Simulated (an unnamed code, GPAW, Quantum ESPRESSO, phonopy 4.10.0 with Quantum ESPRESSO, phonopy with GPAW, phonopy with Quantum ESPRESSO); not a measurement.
## KBiS3 (Pm-3m): converging finite-displacement phonons: from forces to phonons, Quantum ESPRESSO LDA (own cell)

phonopy 4.10.0 with Quantum ESPRESSO 7.5; DFT LDA, scalar-relativistic, plane waves, JTH PAW pseudopotentials.

The structure was built from a prototype and need not be the compound's stable phase.

The structure is cubic, space group Pm-3m (No. 221). The conventional cell has a = 5.172 Å, b = 5.172 Å, c = 5.172 Å, α = 90.00°, β = 90.00°, γ = 90.00°. Nearest to K lie 12 S at 3.66 Å. Nearest to Bi lie 6 S at 2.59 Å. Nearest to S lie 2 Bi at 2.59 Å and 4 K at 3.66 Å. Farther neighbours and most contacts between anions are not listed.

Numbers from this step:

```
highest optical zone-centre mode (no LO-TO term) : 245.7 cm⁻¹
lowest optical zone-centre mode                  : -81.89 cm⁻¹
```

No LO-TO term; unit eigenvectors of the mass-weighted matrix. The modes at Γ (shares of kinetic energy by element, %) (negative means imaginary):

| mode | frequency (cm⁻¹) | symmetry | K % | Bi % | S % |
| --- | --- | --- | --- | --- | --- |
| 1 | -81.9 | T1u | 2 | 18 | 81 |
| 2 | -81.9 | T1u | 2 | 18 | 81 |
| 3 | -81.9 | T1u | 2 | 18 | 81 |
| 4 | -67.6 | T2u | 0 | 0 | 100 |
| 5 | -67.6 | T2u | 0 | 0 | 100 |
| 6 | -67.6 | T2u | 0 | 0 | 100 |
| 7 | 0.0 | T1u | 11 | 61 | 28 |
| 8 | 0.0 | T1u | 11 | 61 | 28 |
| 9 | 0.0 | T1u | 11 | 61 | 28 |
| 10 | 45.0 | T1u | 87 | 12 | 1 |
| 11 | 45.0 | T1u | 87 | 12 | 1 |
| 12 | 45.0 | T1u | 87 | 12 | 1 |
| 13 | 245.7 | T1u | 0 | 10 | 90 |
| 14 | 245.7 | T1u | 0 | 10 | 90 |
| 15 | 245.7 | T1u | 0 | 10 | 90 |

Displacements in mode 3 (-81.9 cm⁻¹), the largest set to 1:
```
K1   0.00 -0.18 -0.15
Bi2  0.00 -0.26 -0.22
S3   0.00  1.00 -0.08
S4   0.00 -0.09  0.86
S5   0.00  1.00  0.86
```

Displacements in mode 14 (245.7 cm⁻¹), the largest set to 1:
```
K1   0.00  0.00 -0.02
Bi2  0.00  0.02 -0.13
S3   0.00  0.01  1.00
S4   0.00 -0.15 -0.07
S5   0.00  0.01 -0.07
```

The lowest optical mode at Γ is imaginary, 82i cm⁻¹.

Q: Write an input that reproduces this.

The system, level and task follow from the heading and the kind of results. Meshes, cutoffs and thresholds can't be read from the results; these are the ones that the run used.

Contents of phonons.py:

```python
import numpy as np
import phonopy

ph = phonopy.load('phonopy_disp.yaml', produce_fc=False, is_nac=False)
f = np.load('forces.npy')
ph.forces = f - f.mean(axis=1, keepdims=True)
ph.produce_force_constants()
ph.symmetrize_force_constants()
ph.run_qpoints([[0, 0, 0]])
print('THz', np.round(ph.qpoints.frequencies[0], 3))
ph.set_irreps([0, 0, 0], degeneracy_tolerance=0.05)
ph.show_irreps()
```

Run with:

```bash
$ python phonons.py
```

Run time: 3.1 min on 4 threads of Arm Neoverse V1, shared host (Quantum ESPRESSO, forces on displaced supercells, LDA, KBiS3, 5 atoms, k-mesh 8×8×8, supercell 1×1×1).

[Host names and launcher messages were left out of these logs when they were recorded.]

[Logs are printed without paths, hosts, clocks, repeated set-up lines and the standing remarks that a program may print on its own settings, such as how far it seeks lower states.]

[Hosts, paths, dates, database ids (printed as entryN), source tags and the programs' standing remarks are cut or masked in the printed files.]
